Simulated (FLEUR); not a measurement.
# 2 ML Fe on Pt(111), 3 substrate layers: anisotropy by force theorems

Wanted: anisotropy for 2 ML Fe on Pt(111), 3 substrate layers, with the cost of each step.

Program: FLEUR MaX-R8.1. Level of theory: PBE; all-electron FLAPW film, Dirac cores, scalar-relativistic bands. Results are calculated unless marked as measured.

**1. Set-up**

The cell holds 5 atoms: 3 Pt and 2 Fe. Its edges and angles: a = 2.773 Å, b = 2.773 Å, c = 22.505 Å, α = 90.0°, β = 90.0°, γ = 120.0°. Pseudomorphic film, hard-sphere layer spacings, unrelaxed. Vacuum lies along c.

As a file:

```cif
data_structure
_symmetry_space_group_name_H-M 'P 1'
_symmetry_Int_Tables_number 1
_cell_length_a 2.7731
_cell_length_b 2.7731
_cell_length_c 22.5046
_cell_angle_alpha 90.000
_cell_angle_beta 90.000
_cell_angle_gamma 120.000
_cell_volume 149.88
loop_
_atom_site_label
_atom_site_type_symbol
_atom_site_fract_x
_atom_site_fract_y
_atom_site_fract_z
_atom_site_occupancy
Pt1 Pt 0.00000 0.00000 0.31105 1
Pt2 Pt 0.66667 0.33333 0.41166 1
Pt3 Pt 0.33333 0.66667 0.51227 1
Fe4 Fe 0.00000 0.00000 0.60479 1
Fe5 Fe 0.66667 0.33333 0.68895 1
```

**2. Self-consistent state**

The force theorems are single passes in this state's potential, so it has to be converged first.

No symmetry is used, so that later steps may turn the spins freely; k and −k are joined. FLEUR takes the sheet as a true film: the images along c are dropped, heights are typed in bohr, and the vacuum on both sides is semi-infinite. inpgen writes inp.xml from crystal.txt; cutoffs, mixing, functional, smearing and local orbitals are then set in the file. The k list scf (kpts.xml, not shown) is a Γ-centred 10×10×1 mesh; where the ranks do not divide the number of points, some are split in two of half the weight.

Contents of inp.xml:

```
<?xml version="1.0" encoding="UTF-8" standalone="no"?>
<fleurInput fleurInputVersion="0.39">
   <comment>
      Fe2Pt3
   </comment>
   <calculationSetup>
      <cutoffs Kmax="3.68" Gmax="11.0" GmaxXC="11.0" numbands="0"/>
      <scfLoop itmax="150" minDistance="0.00002" maxIterBroyd="15" imix="Anderson" alpha="0.03" precondParam="0.0" spinf="2.0" sdNocoIR="T"/>
      <coreElectrons ctail="F" frcor="F" kcrel="0" coretail_lmax="0"/>
      <xcFunctional name="pbe" relativisticCorrections="F"/>
      <magnetism jspins="2" l_noco="F" l_ss="F">
         <qss>0.0 0.0 0.0</qss>
         <mtNocoParams l_mperp="F" l_mtNocoPot="F" l_relaxSQA="F" mag_mixing_scheme="0" mix_RelaxWeightOffD="1.0" l_constrained="F" mix_constr="1.0"/>
         <sourceFreeMag l_sourceFree="F" l_scaleMag="F" mag_scale="1.0"/>
      </magnetism>
      <soc l_soc="F" theta="0.0" phi="0.0" spav="F"/>
      <expertModes spex="0" secvar="F"/>
      <geometryOptimization l_f="F" forcealpha="1.0" forcemix="BFGS" epsdisp="0.00001" epsforce="0.00001"/>
      <ldaU l_linMix="F" mixParam="0.05" spinf="1.0"/>
   </calculationSetup>
   <cell>
      <bzIntegration valenceElectrons="80.0" mode="hist" fermiSmearingEnergy="0.00183747">
         <kPointListSelection listName="scf"/>
         <xi:include xmlns:xi="http://www.w3.org/2001/XInclude" href="kpts.xml"> </xi:include>
      </bzIntegration>
      <xi:include xmlns:xi="http://www.w3.org/2001/XInclude" href="sym.xml"> </xi:include>
      <filmLattice scale="1.0" dVac="21.85" dTilda="24.35">
         <bravaisMatrixFilm>
            <row-1>    5.2403994645954279     0.0000000119619664</row-1>
            <row-2>   -2.6201997426439645     4.5383190563311446</row-2>
         </bravaisMatrixFilm>
         <vacuumEnergyParameters vacuum="1" spinUp="-.25" spinDown="-.25"/>
         <vacuumEnergyParameters vacuum="2" spinUp="-.25" spinDown="-.25"/>
      </filmLattice>
   </cell>
   <atomSpecies>
      <species name="Platinum (Pt)" element="Pt" atomicNumber="78">
         <mtSphere radius="2.49" gridPoints="823" logIncrement="0.016"/>
         <atomicCutoffs lmax="10" lnonsphr="8"/>
         <electronConfig flipSpins="F">
            <coreConfig>(1s1/2) (2s1/2) (2p1/2) (2p3/2) (3s1/2) (3p1/2) (3p3/2) (4s1/2) (3d3/2) (3d5/2) (4p1/2) (4p3/2) (5s1/2) (4d3/2) (4d5/2) (4f5/2) (4f7/2)</coreConfig>
            <valenceConfig>(5p1/2) (5p3/2) (6s1/2) (5d3/2) (5d5/2)</valenceConfig>
            <stateOccupation state="(6s1/2)" spinUp="0.500000" spinDown="0.500000"/>
            <stateOccupation state="(5d3/2)" spinUp="1.800000" spinDown="1.800000"/>
            <stateOccupation state="(5d5/2)" spinUp="2.700000" spinDown="2.700000"/>
         </electronConfig>
         <energyParameters s="6" p="6" d="5" f="5"/>
         <lo type="SCLO" l="1" n="5" eDeriv="0"/>
      </species>
      <species name="Iron (Fe) 2.800" element="Fe" atomicNumber="26">
         <mtSphere radius="2.23" gridPoints="737" logIncrement="0.016"/>
         <atomicCutoffs lmax="8" lnonsphr="6"/>
         <electronConfig flipSpins="F">
            <coreConfig>(1s1/2) (2s1/2) (2p1/2) (2p3/2)</coreConfig>
            <valenceConfig>(3s1/2) (3p1/2) (3p3/2) (4s1/2) (3d3/2) (3d5/2)</valenceConfig>
            <stateOccupation state="(3d3/2)" spinUp="1.4" spinDown="1.0"/>
            <stateOccupation state="(3d5/2)" spinUp="3.0" spinDown="0.6"/>
         </electronConfig>
         <energyParameters s="4" p="4" d="3" f="4"/>
         <lo type="SCLO" l="0" n="3" eDeriv="0"/>
         <lo type="SCLO" l="1" n="3" eDeriv="0"/>
      </species>
   </atomSpecies>
   <atomGroups>
      <atomGroup species="Platinum (Pt)">
         <filmPos label="                   1">.0000000000 .0000000000 -8.0356526676</filmPos>
         <force calculate="T" relaxXYZ="TTT"/>
         <nocoParams  alpha="0.0" beta="0.0"/>
      </atomGroup>
      <atomGroup species="Platinum (Pt)">
         <filmPos label="                   2">-1.000/3.000 1.000/3.000 -3.7569202354</filmPos>
         <force calculate="T" relaxXYZ="TTT"/>
         <nocoParams  alpha="0.0" beta="0.0"/>
      </atomGroup>
      <atomGroup species="Platinum (Pt)">
         <filmPos label="                   3">1.000/3.000 -1.000/3.000 .5217696694</filmPos>
         <force calculate="T" relaxXYZ="TTT"/>
         <nocoParams  alpha="0.0" beta="0.0"/>
      </atomGroup>
      <atomGroup species="Iron (Fe) 2.800">
         <filmPos label="                   4">.0000000000 .0000000000 4.4566248870</filmPos>
         <force calculate="T" relaxXYZ="TTT"/>
         <nocoParams  alpha="0.0" beta="0.0"/>
      </atomGroup>
      <atomGroup species="Iron (Fe) 2.800">
         <filmPos label="                   5">-1.000/3.000 1.000/3.000 8.0356526676</filmPos>
         <force calculate="T" relaxXYZ="TTT"/>
         <nocoParams  alpha="0.0" beta="0.0"/>
      </atomGroup>
   </atomGroups>
   <output dos="F" band="F" slice="F">
      <bandDOS minEnergy="-.5*Htr" maxEnergy="0.5*Htr" sigma="0.015" storeEVData="T"/>
      <plotting iplot="0" polar="F">
         <plot TwoD="T" vec1="  1.0  0.0  0.0" vec2="  0.0  1.0  0.0" vec3="  0.0  0.0  1.0" zero="  0.0  0.0 -0.5" file="plot"/>
      </plotting>
      <moessbauerParams electricFieldGradient="F" isomerShift="F" coreHyperfine="F" valenceHyperfine="F"/>
   </output>
</fleurInput>
```

Contents of crystal.txt:

```
Fe2Pt3
&input film=T cartesian=F /
2.77309997273  0.00000000633  0.00000000000
-1.38654999184  2.40157502045  0.00000000000
0.00000000000  0.00000000000  1.00000000000
1.8897261246
1.0 1.0 1.0

5
78 0.00000000000  0.00000000000  -8.03565266764
78 0.66666666667  0.33333333333  -3.75692023536
78 0.33333333333  0.66666666667  0.52176966944
26 0.00000000000  0.00000000000  4.45662488702 : 2.800
26 0.66666666667  0.33333333333  8.03565266764 : 2.800

&kpt div1=10 div2=10 div3=1 gamma=T /
```

The run is started by

```
$ OMP_NUM_THREADS=1 inpgen -f crystal.txt -nosym -noco > inpgen.log  # inp.xml is then edited as shown
$ OMP_NUM_THREADS=1 mpirun -n 4 fleur_MPI > fleur.log
```

The log of the run:

```text
Welcome to FLEUR        (www.flapw.de)
      MaX-Release 8.1          (www.max-centre.eu)

 ========== k-point set info ==========
 Selected k-point list: scf
 k-point list type: mesh
 0 x 0 x 0
 Number of k points: 52

 ------------Calculation Setup---------------------------
 Number of MPI-tasks      :            4
 Number of PE/node        :            4
 Number of OMP-threads    :            1
 k-points in parallel     :            4
 pe's per k-point         :            1
 No of k-point loops      :           13
 Eigenvalue solver        :       lapack
 Number of basis functions:          532
 Approximate size of matrices (H+S) per k-point:         0.008 GB
 --------------------------------------------------------
 Iteration:     1   Distance:      70.55691500 me/bohr^3
 Iteration:     2   Distance:     125.83074723 me/bohr^3
 Iteration:     3   Distance:      22.24584985 me/bohr^3
 Iteration:     4   Distance:      32.58833487 me/bohr^3
 Iteration:     5   Distance:      16.30910124 me/bohr^3
 Iteration:     6   Distance:      13.60922397 me/bohr^3
 Iteration:     7   Distance:      14.19183328 me/bohr^3
 Iteration:     8   Distance:      13.57591691 me/bohr^3
 Iteration:     9   Distance:       8.74336444 me/bohr^3
 Iteration:    10   Distance:      12.53005720 me/bohr^3
[... 55 iterations left out ...]
 Iteration:    66   Distance:       0.00032564 me/bohr^3
 Iteration:    67   Distance:       0.00011130 me/bohr^3
 Iteration:    68   Distance:       0.00011301 me/bohr^3
 Iteration:    69   Distance:       0.00009446 me/bohr^3
 Iteration:    70   Distance:       0.00005618 me/bohr^3
 Iteration:    71   Distance:       0.00004415 me/bohr^3
 Iteration:    72   Distance:       0.00026333 me/bohr^3
 Iteration:    73   Distance:       0.00004894 me/bohr^3
 Iteration:    74   Distance:       0.00002979 me/bohr^3
 Iteration:    75   Distance:       0.00001776 me/bohr^3

 ********************************************************************
 Run finished successfully
 Stop message:
   all done
 ********************************************************************

--- out.xml (last complete iteration) ---
<iteration numberForCurrentRun="   75" overallNumber="   75">
         [... left out ...]
         <bandgap value="0.0000000000" units="eV"/>
         <sumValenceSingleParticleEnergies value="-88.6721611911" units="Htr"/>
         <FermiEnergy value="-0.1561997291" units="Htr"/>
         <valenceDensity>
            <mtCharges spin="1">
               <mtCharge atomType="1" total="7.2013208" s="0.2418421" p="3.1376108" d="3.7933784" f="0.0218330"/>
               <mtCharge atomType="2" total="7.2742961" s="0.2358403" p="3.1784019" d="3.8197067" f="0.0313797"/>
               <mtCharge atomType="3" total="7.4103522" s="0.2513161" p="3.1853617" d="3.9349407" f="0.0299127"/>
               <mtCharge atomType="4" total="8.7253360" s="1.1622662" p="3.1359407" d="4.4135977" f="0.0105412"/>
               <mtCharge atomType="5" total="8.6847359" s="1.1656929" p="3.0929183" d="4.4185966" f="0.0057833"/>
            </mtCharges>
            <mtCharges spin="2">
               <mtCharge atomType="1" total="7.1956890" s="0.2430172" p="3.1380383" d="3.7863145" f="0.0216982"/>
               <mtCharge atomType="2" total="7.2383988" s="0.2385806" p="3.1794145" d="3.7805690" f="0.0310542"/>
               <mtCharge atomType="3" total="7.1370758" s="0.2587981" p="3.1952779" d="3.6467007" f="0.0285586"/>
               <mtCharge atomType="4" total="5.8701600" s="1.1629362" p="3.1512114" d="1.5450744" f="0.0087252"/>
               <mtCharge atomType="5" total="5.8220639" s="1.1659795" p="3.1063796" d="1.5443250" f="0.0045337"/>
            </mtCharges>
            <spinDependentCharge spin="1" total="43.0117853" interstitial="3.6139059" mtSpheres="39.2960410" vacuum1="0.0488611" vacuum2="0.0529773"/>
            <spinDependentCharge spin="2" total="36.9882150" interstitial="3.6346573" mtSpheres="33.2633876" vacuum1="0.0373239" vacuum2="0.0528463"/>
            <totalCharge value="80.0000002831"/>
         </valenceDensity>
         [... left out ...]
         <allElectronCharges>
            <spinDependentCharge spin="1" total="146.0117853" interstitial="3.6156379" mtSpheres="142.2943091" vacuum1="0.0488611" vacuum2="0.0529773"/>
            <spinDependentCharge spin="2" total="139.9882150" interstitial="3.6363907" mtSpheres="136.2616541" vacuum1="0.0373239" vacuum2="0.0528463"/>
            <totalCharge value="286.0000003030"/>
         </allElectronCharges>
         <magneticMomentsInMTSpheres units="muBohr">
            <globalMagMoment atomType="1" vec="0.00000   0.00000   0.00563"/>
            <localMagMoment atomType="1" vec="0.00000   0.00000   0.00563"/>
            <globalMagMoment atomType="2" vec="0.00000   0.00000   0.03590"/>
            <localMagMoment atomType="2" vec="0.00000   0.00000   0.03590"/>
            <globalMagMoment atomType="3" vec="0.00000   0.00000   0.27328"/>
            <localMagMoment atomType="3" vec="0.00000   0.00000   0.27328"/>
            <globalMagMoment atomType="4" vec="0.00000   0.00000   2.85518"/>
            <localMagMoment atomType="4" vec="0.00000   0.00000   2.85518"/>
            <globalMagMoment atomType="5" vec="0.00000   0.00000   2.86267"/>
            <localMagMoment atomType="5" vec="0.00000   0.00000   2.86267"/>
         </magneticMomentsInMTSpheres>
         <moessbauerParams unitsHFF="kG" unitsIS="e/bohr^3" unitsEFG="Htr/bohr^2">
         </moessbauerParams>
         <totalEnergy value="   -57885.7282428514" units="Htr">
            <sumOfEigenvalues value="   -35614.9818832007">
               <coreElectrons value="-35526.3097220096"/>
               <valenceElectrons value="-88.6721611911"/>
            </sumOfEigenvalues>
            <densityCoulombPotentialIntegral value="-99979.3489997299"/>
            <densityEffectivePotentialIntegral value="-101527.3897719862"/>
            <chargeDenXCDenIntegral value="-1183.8169440836"/>
            <FockExchangeEnergyValence value="0.0000000000"/>
            <FockExchangeEnergyCore value="0.0000000000"/>
            <atomTypeDependentContributions atomType="1">
               <electronNucleiInteractionDifferentMTs value="23173.7296941814"/>
               <MadelungTerm value="-19.0249330660"/>
            </atomTypeDependentContributions>
            <atomTypeDependentContributions atomType="2">
               <electronNucleiInteractionDifferentMTs value="23175.9356856262"/>
               <MadelungTerm value="-16.3325397275"/>
            </atomTypeDependentContributions>
            <atomTypeDependentContributions atomType="3">
               <electronNucleiInteractionDifferentMTs value="23176.4407715743"/>
               <MadelungTerm value="-15.5483074906"/>
            </atomTypeDependentContributions>
            <atomTypeDependentContributions atomType="4">
               <electronNucleiInteractionDifferentMTs value="1518.2813589095"/>
               <MadelungTerm value="-5.4994192057"/>
            </atomTypeDependentContributions>
            <atomTypeDependentContributions atomType="5">
               <electronNucleiInteractionDifferentMTs value="1517.7676656738"/>
               <MadelungTerm value="-6.0843122333"/>
            </atomTypeDependentContributions>
            <tkbTimesEntropy value="0.0024090848"/>
            <freeEnergy value="-57885.7306519362"/>
            <extrapolationTo0K value="-57885.7294473938"/>
         </totalEnergy>
         <densityConvergence units="me/bohr^3">
            <chargeDensity spin="1" distance="0.0000054010"/>
            <chargeDensity spin="2" distance="0.0000148178"/>
            <overallChargeDensity distance="0.0000134958"/>
            <spinDensity distance="0.0000177578"/>
         </densityConvergence>
      </iteration>
```

Wall time 15 min (4 MPI ranks of Arm Neoverse V1, shared host); peak memory 1.3 GiB.

Spin moment in the muffin-tin sphere by atom:

| atom | spin moment in the muffin-tin sphere (μB) |
| --- | --- |
| Pt1 | 0.01 |
| Pt2 | 0.04 |
| Pt3 | 0.27 |
| Fe4 | 2.86 |
| Fe5 | 2.86 |

Numbers from this step:

* free energy: -1575150.9749 eV
* program's band gap on this mesh (in a metal only a level spacing): 0 eV
* magnetization: 6.024 μB
* final state: ferromagnetic

After 75 cycles the largest moment stands at 2.86 μB.

**3. Energy against the direction of the moments, rung 1**

Anisotropy is a small difference, so it is taken from sums over occupied states at a frozen potential, where most errors cancel.

One pass with spin–orbit coupling for each direction, from the saved density. The k list mae (kpts.xml, not shown) is a Γ-centred 17×17×1 mesh.

Edit inp.xml of step 2 so:

```diff
@@ -6,4 +6,4 @@
    <calculationSetup>
-      <cutoffs Kmax="3.68" Gmax="11.0" GmaxXC="11.0" numbands="0"/>
-      <scfLoop itmax="150" minDistance="0.00002" maxIterBroyd="15" imix="Anderson" alpha="0.03" precondParam="0.0" spinf="2.0" sdNocoIR="T"/>
+      <cutoffs Kmax="3.68" Gmax="11.0" GmaxXC="11.0" numbands="160"/>
+      <scfLoop itmax="1" minDistance="0.00002" maxIterBroyd="15" imix="Anderson" alpha="0.03" precondParam="0.0" spinf="2.0" sdNocoIR="T"/>
       <coreElectrons ctail="F" frcor="F" kcrel="0" coretail_lmax="0"/>
@@ -15,3 +15,3 @@
       </magnetism>
-      <soc l_soc="F" theta="0.0" phi="0.0" spav="F"/>
+      <soc l_soc="T" theta="0.0" phi="0.0" spav="F"/>
       <expertModes spex="0" secvar="F"/>
@@ -22,3 +22,3 @@
       <bzIntegration valenceElectrons="80.0" mode="hist" fermiSmearingEnergy="0.00183747">
-         <kPointListSelection listName="scf"/>
+         <kPointListSelection listName="mae"/>
          <xi:include xmlns:xi="http://www.w3.org/2001/XInclude" href="kpts.xml"> </xi:include>
@@ -97,2 +97,5 @@
    </output>
+   <forceTheorem>
+      <MAE theta="0.0 1.5707963 1.5707963" phi="0.0 0.0 1.5707963"/>
+   </forceTheorem>
 </fleurInput>
```

The run is started by

```
$ OMP_NUM_THREADS=1 mpirun -n 4 fleur_MPI -warn_only > fleur.log
```

The log of the run:

```text
[banner, memory and clock lines left out]
Welcome to FLEUR        (www.flapw.de)
      MaX-Release 8.1          (www.max-centre.eu)

 ========== k-point set info ==========
 Selected k-point list: mae
 k-point list type: mesh
 0 x 0 x 0
 Number of k points: 292

 [... set-up left out ...]
 ********************************************************************
 Run finished successfully
 Stop message:
   Forcetheorem MAE
 ********************************************************************

--- out.xml (force theorem) ---
<Forcetheorem_MAE Angles="3" units="Htr">
            <Angle theta="0.0000000" phi="0.0000000" ev-sum="-88.800185723"/>
            <Angle theta="1.5707963" phi="0.0000000" ev-sum="-88.800154372"/>
            <Angle theta="1.5707963" phi="1.5707963" ev-sum="-88.800154362"/>
         </Forcetheorem_MAE>
```

Elapsed: 4.4 min, on 4 MPI ranks; peak memory 2.2 GiB.

Anisotropy energies, by row:

| axis | x | y | z | band energy less the first axis' (meV a cell) |
| --- | --- | --- | --- | --- |
| z | 0 | 0 | 1 | 0 |
| x | 1 | 0 | 0 | 0.8531 |
| y | 0 | 1 | 0 | 0.8534 |

Shape anisotropy is not in these numbers.

**4. Anisotropy by the force theorem, rung 2**

A second rung shows how far the first can be trusted.

The k list mae (kpts.xml, not shown) is a Γ-centred 27×27×1 mesh.

inp.xml is that of step 3.

The log of the run:

```text
[banner, memory and clock lines left out]
Welcome to FLEUR        (www.flapw.de)
      MaX-Release 8.1          (www.max-centre.eu)

 ========== k-point set info ==========
 Selected k-point list: mae
 k-point list type: mesh
 0 x 0 x 0
 Number of k points: 732

 [... set-up left out ...]
 ********************************************************************
 Run finished successfully
 Stop message:
   Forcetheorem MAE
 ********************************************************************

--- out.xml (force theorem) ---
<Forcetheorem_MAE Angles="3" units="Htr">
            <Angle theta="0.0000000" phi="0.0000000" ev-sum="-88.800186918"/>
            <Angle theta="1.5707963" phi="0.0000000" ev-sum="-88.800173114"/>
            <Angle theta="1.5707963" phi="1.5707963" ev-sum="-88.800173082"/>
         </Forcetheorem_MAE>
```

It took 11 min on 4 MPI ranks; peak memory 4.5 GiB; 44 min of CPU time.

Anisotropy energies, by row:

| axis | x | y | z | band energy less the first axis' (meV a cell) |
| --- | --- | --- | --- | --- |
| z | 0 | 0 | 1 | 0 |
| x | 1 | 0 | 0 | 0.3756 |
| y | 0 | 1 | 0 | 0.3765 |

(Continued in part 2 of 2.)

[Logs and program files are shortened in this print: banners, set-up blocks, solver, clock and traceback lines can be left out without a mark of their own.]

[Logs are printed without paths, hosts, clocks, repeated set-up lines and the standing remarks that a program may print on its own settings, such as how far it seeks lower states.]

[Hosts, paths, dates, database ids (printed as entryN), source tags and the programs' standing remarks are cut or masked in the printed files.]

[Where a cell is said to come from a database of computed structures, the database is the Materials Project.]
